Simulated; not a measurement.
**CsSbSe3 (model cell, started as cubic perovskite with Sb in the octahedra): phonon inputs changed**

Wanted: the effect of changed and faulty phonon settings on CsSbSe3 (model cell, started as cubic perovskite with Sb in the octahedra).

Main program and level: unnamed code; DFT PBEsol, scalar-relativistic, plane waves, PAW; PAW set soft_1.

Report form: the programs' logs are mostly left out.

The structure was built from a prototype and need not be the compound's stable phase.

### Step 1. The structure

Symmetry: Pm-3m, No. 221, cubic system. Conventional cell: a = 5.382 Å, b = 5.382 Å, c = 5.382 Å, α = 90.00°, β = 90.00°, γ = 90.00°. Nearest to Cs lie 12 Se at 3.81 Å. Sb has 6 Se at 2.69 Å nearest. Nearest to Se lie 2 Sb at 2.69 Å and 4 Cs at 3.81 Å. Farther neighbours and most contacts between anions are not listed.

### Step 2. Modes at Γ

The cell comes from relaxations at this level that are not shown. The zone centre comes first: it holds the modes that light can see, as far as symmetry allows. No field response is asked, since the mesh shows no gap.

input.yaml

```yaml
crystal:
  lattice:
    - [5.3818518704, 0.0, 0.0]
    - [0.0, 5.3818518704, 0.0]
    - [0.0, 0.0, 5.3818518704]
  atoms:
    - { symbol: Cs, position: [0.0, 0.0, 0.0] }
    - { symbol: Sb, position: [0.5, 0.5, 0.5] }
    - { symbol: Se, position: [0.5, 0.5, 0.0] }
    - { symbol: Se, position: [0.5, 0.0, 0.5] }
    - { symbol: Se, position: [0.0, 0.5, 0.5] }
kpoints:
  mp_grid: { grid: [8, 8, 8] }
hamiltonian:
  xc: pbesol
  pseudopotentials: { kind: paw, paw: { folder: soft_1 }, xc_functional: pbe }
scf:
  occupations: { method: methfessel_paxton, width: 0.2 }
output:
  eigenvalues: true
phonons:
  method: dfpt
```

Started as:

```bash
$ dft run input.yaml --threads 8 --pin off --max-ram 16384MiB --backend cpu --events-out ev --progress --plain --runs-dir out
```

Run time: 54 s. Hardware: 8 threads of Arm Neoverse V2, shared host; peak memory 3 GiB; 6.7 min of CPU time.

Numbers from this step:

```yaml
volume_per_atom: 31.18 Å³
gap_on_the_k_mesh: 0 eV
sum_rule_residual_before_enforcement: 1.88e-4 eV/Å²
point_group: m-3m
highest_optical_mode_at_the_zone_centre_no_lo_to_term: 96.85 cm⁻¹
lowest_optical_zone_centre_mode: -65.66 cm⁻¹
```

Patterns of degenerate modes are one choice out of their space. The modes at Γ (shares of kinetic energy by element, %) (negative means imaginary):

| mode | frequency (cm⁻¹) | symmetry | Cs % | Sb % | Se % |
| --- | --- | --- | --- | --- | --- |
| 1 | -65.7 | T1u | 3 | 50 | 46 |
| 2 | -65.7 | T1u | 3 | 50 | 46 |
| 3 | -65.7 | T1u | 3 | 50 | 46 |
| 4 | 0.0 | acoustic | 27 | 25 | 48 |
| 5 | 0.0 | acoustic | 27 | 25 | 48 |
| 6 | 0.0 | acoustic | 27 | 25 | 48 |
| 7 | 17.4 | T2u | 0 | 0 | 100 |
| 8 | 17.4 | T2u | 0 | 0 | 100 |
| 9 | 17.4 | T2u | 0 | 0 | 100 |
| 10 | 65.7 | T1u | 69 | 1 | 30 |
| 11 | 65.7 | T1u | 69 | 1 | 30 |
| 12 | 65.7 | T1u | 69 | 1 | 30 |
| 13 | 96.8 | T1u | 1 | 24 | 75 |
| 14 | 96.8 | T1u | 1 | 24 | 75 |
| 15 | 96.8 | T1u | 1 | 24 | 75 |

Displacements in mode 3 (-65.7 cm⁻¹), the largest set to 1:
```
Cs1  0.00 -0.25 -0.21
Sb2  0.00  1.00  0.82
Se3  0.00 -0.78  0.37
Se4  0.00  0.45 -0.64
Se5  0.00 -0.78 -0.64
```

Displacements in mode 15 (96.8 cm⁻¹), the largest set to 1:
```
Cs1  0.00  0.03  0.08
Sb2  0.00 -0.22 -0.47
Se3  0.00 -0.09  1.00
Se4  0.00  0.46 -0.20
Se5  0.00 -0.09 -0.20
```

Before it was imposed, the acoustic sum rule was missed by 1.9e-4 eV/Å². Small misses are needed for a sound result but don't prove that mesh and cutoff are converged. The lowest optical mode is imaginary, 65.7i cm⁻¹, so the energy falls along it.

### Step 3. Phonons on a q mesh

Stability and thermal properties need the whole zone. Linear response on a 2×2×2 q mesh gives force constants as far as a supercell of that size would.

input.yaml: that of step 2 with these lines changed.

```diff
@@ -22 +22,8 @@
   method: dfpt
+  qmesh: [2, 2, 2]
+  temperatures: { t_max: 1000, t_step: 50 }
+  qpath:
+    path:
+      - [[0.0, 0.0, 0.0], [0.0, 0.5, 0.0], [0.5, 0.5, 0.0], [0.0, 0.0, 0.0], [0.5, 0.5, 0.5], [0.0, 0.5, 0.0]]
+      - [[0.5, 0.5, 0.5], [0.5, 0.5, 0.0]]
+    npoints: 10
```

The job ended after 4.2 min (8 threads; peak memory 2.5 GiB; 32 min of CPU time).

This step gave:

| Quantity | Value |
| --- | --- |
| sum-rule residual before enforcement | 2.03e-4 eV/Å² |
| lowest frequency on the path | -67.88 cm⁻¹ |
| highest frequency on the path or at a solved wavevector | 165.5 cm⁻¹ |
| lowest mode on the q mesh (acoustic modes at Γ apart) | -67.88 cm⁻¹ |

Frequencies (cm⁻¹) solved at each irreducible wavevector; negative means imaginary. Frequencies by wavevector, by row:

| q in reciprocal lattice units | star | mode 1 | mode 2 | mode 3 | mode 4 | mode 13 | mode 14 | mode 15 |
| --- | --- | --- | --- | --- | --- | --- | --- | --- |
| 0 0 0 | 1 | -65.7 | -65.7 | -65.7 | 0 | 96.8 | 96.8 | 96.8 |
| 0 0 -0.5 | 3 | -67.9 | -63.4 | -49.7 | -49.7 | 106.6 | 129.2 | 142.7 |
| 0 -0.5 -0.5 | 3 | -65.4 | -65.4 | -34.5 | -34.4 | 131.5 | 134.3 | 152.7 |
| -0.5 -0.5 -0.5 | 1 | -57.5 | -57.5 | -57.5 | 33.6 | 134.1 | 134.1 | 165.5 |

Symmetry leaves 4 wavevectors to solve. The lowest mode among them, the acoustic zeros apart, lies at q = (0, 0, -0.5) and is imaginary, 67.9i cm⁻¹, so the energy falls along it.

### Step 4. Test: Raman by displacements

The change under test: Raman by displacements. Against the base run the input also has a cap on SCF iterations.

This step: DFT PBEsol, scalar-relativistic, plane waves, PAW.

input.yaml, the sections that differ from step 3:

```yaml
scf:
  occupations: { method: methfessel_paxton, width: 0.2 }
  max_iter: 90
phonons:
  method: fd
  supercell: [1, 1, 1]
  raman: true
# crystal, kpoints, hamiltonian, output: as in step 3
```

The job ended after 0.02 s (8 threads; peak memory 0.031 GiB).

The program refused the input before any cycle.

The program's message: “Error: invalid value for `phonons.raman`: set with method: fd — Raman tensors are formed of the response to a field inside a basis, which finite displacements do not solve; remove raman or use method: …”

The fault put into the input: Raman tensors asked of finite displacements.

### Step 5. Test: Fermi-Dirac smearing 0.25 eV

The change under test: Fermi-Dirac smearing 0.25 eV. Smearing changes how the states near the Fermi level or the gap screen a displacement.

This step: DFT PBEsol, scalar-relativistic, plane waves, PAW; PAW set soft_1.

input.yaml, the sections that differ from step 4:

```yaml
scf:
  occupations: { method: fermi_dirac, width: 0.25 }
phonons:
  method: dfpt
  qmesh: [2, 2, 2]
  temperatures: { t_max: 1000, t_step: 50 }
  qpath:
    path:
      - [[0.0, 0.0, 0.0], [0.0, 0.5, 0.0], [0.5, 0.5, 0.0], [0.0, 0.0, 0.0], [0.5, 0.5, 0.5], [0.0, 0.5, 0.0]]
      - [[0.5, 0.5, 0.5], [0.5, 0.5, 0.0]]
    npoints: 10
# crystal, kpoints, hamiltonian, output: as in step 4
```

The job ended after 4 min (8 threads; peak memory 2.5 GiB).

The run was cut off at the time limit after its SCF cycle had converged; no result of it is taken.

The program's message: “Warning:”

### Step 6. Outcome

```json
{
  "highest optical mode at the zone centre (no LO-TO term), base": "96.8 cm⁻¹",
  "lowest optical zone-centre mode, base": "-65.7 cm⁻¹"
}
```

With Raman by displacements the run was refused at the start: Raman tensors asked of finite displacements. With Fermi-Dirac smearing 0.25 eV the run was stopped at its time limit after 240 s, which says nothing on the setting. The base run itself has imaginary modes: it ran to its end, but the structure is not a minimum. With no gap, or one that is small against the smearing, the frequencies hang on the k mesh and the smearing, most of all near Kohn anomalies. Spin-orbit coupling is left out, which can matter for the heavy elements here. The PAW files were made for PBE and serve the other functionals too. The starting cell was built on a prototype and not taken from a measurement, so the phase need not exist. These are harmonic frequencies at zero temperature: anharmonic shifts, linewidths and thermal expansion are left out.

[Logs are printed without paths, hosts, clocks, repeated set-up lines and the standing remarks that a program may print on its own settings, such as how far it seeks lower states.]

[Hosts, paths, dates, database ids (printed as entryN), source tags and the programs' standing remarks are cut or masked in the printed files.]
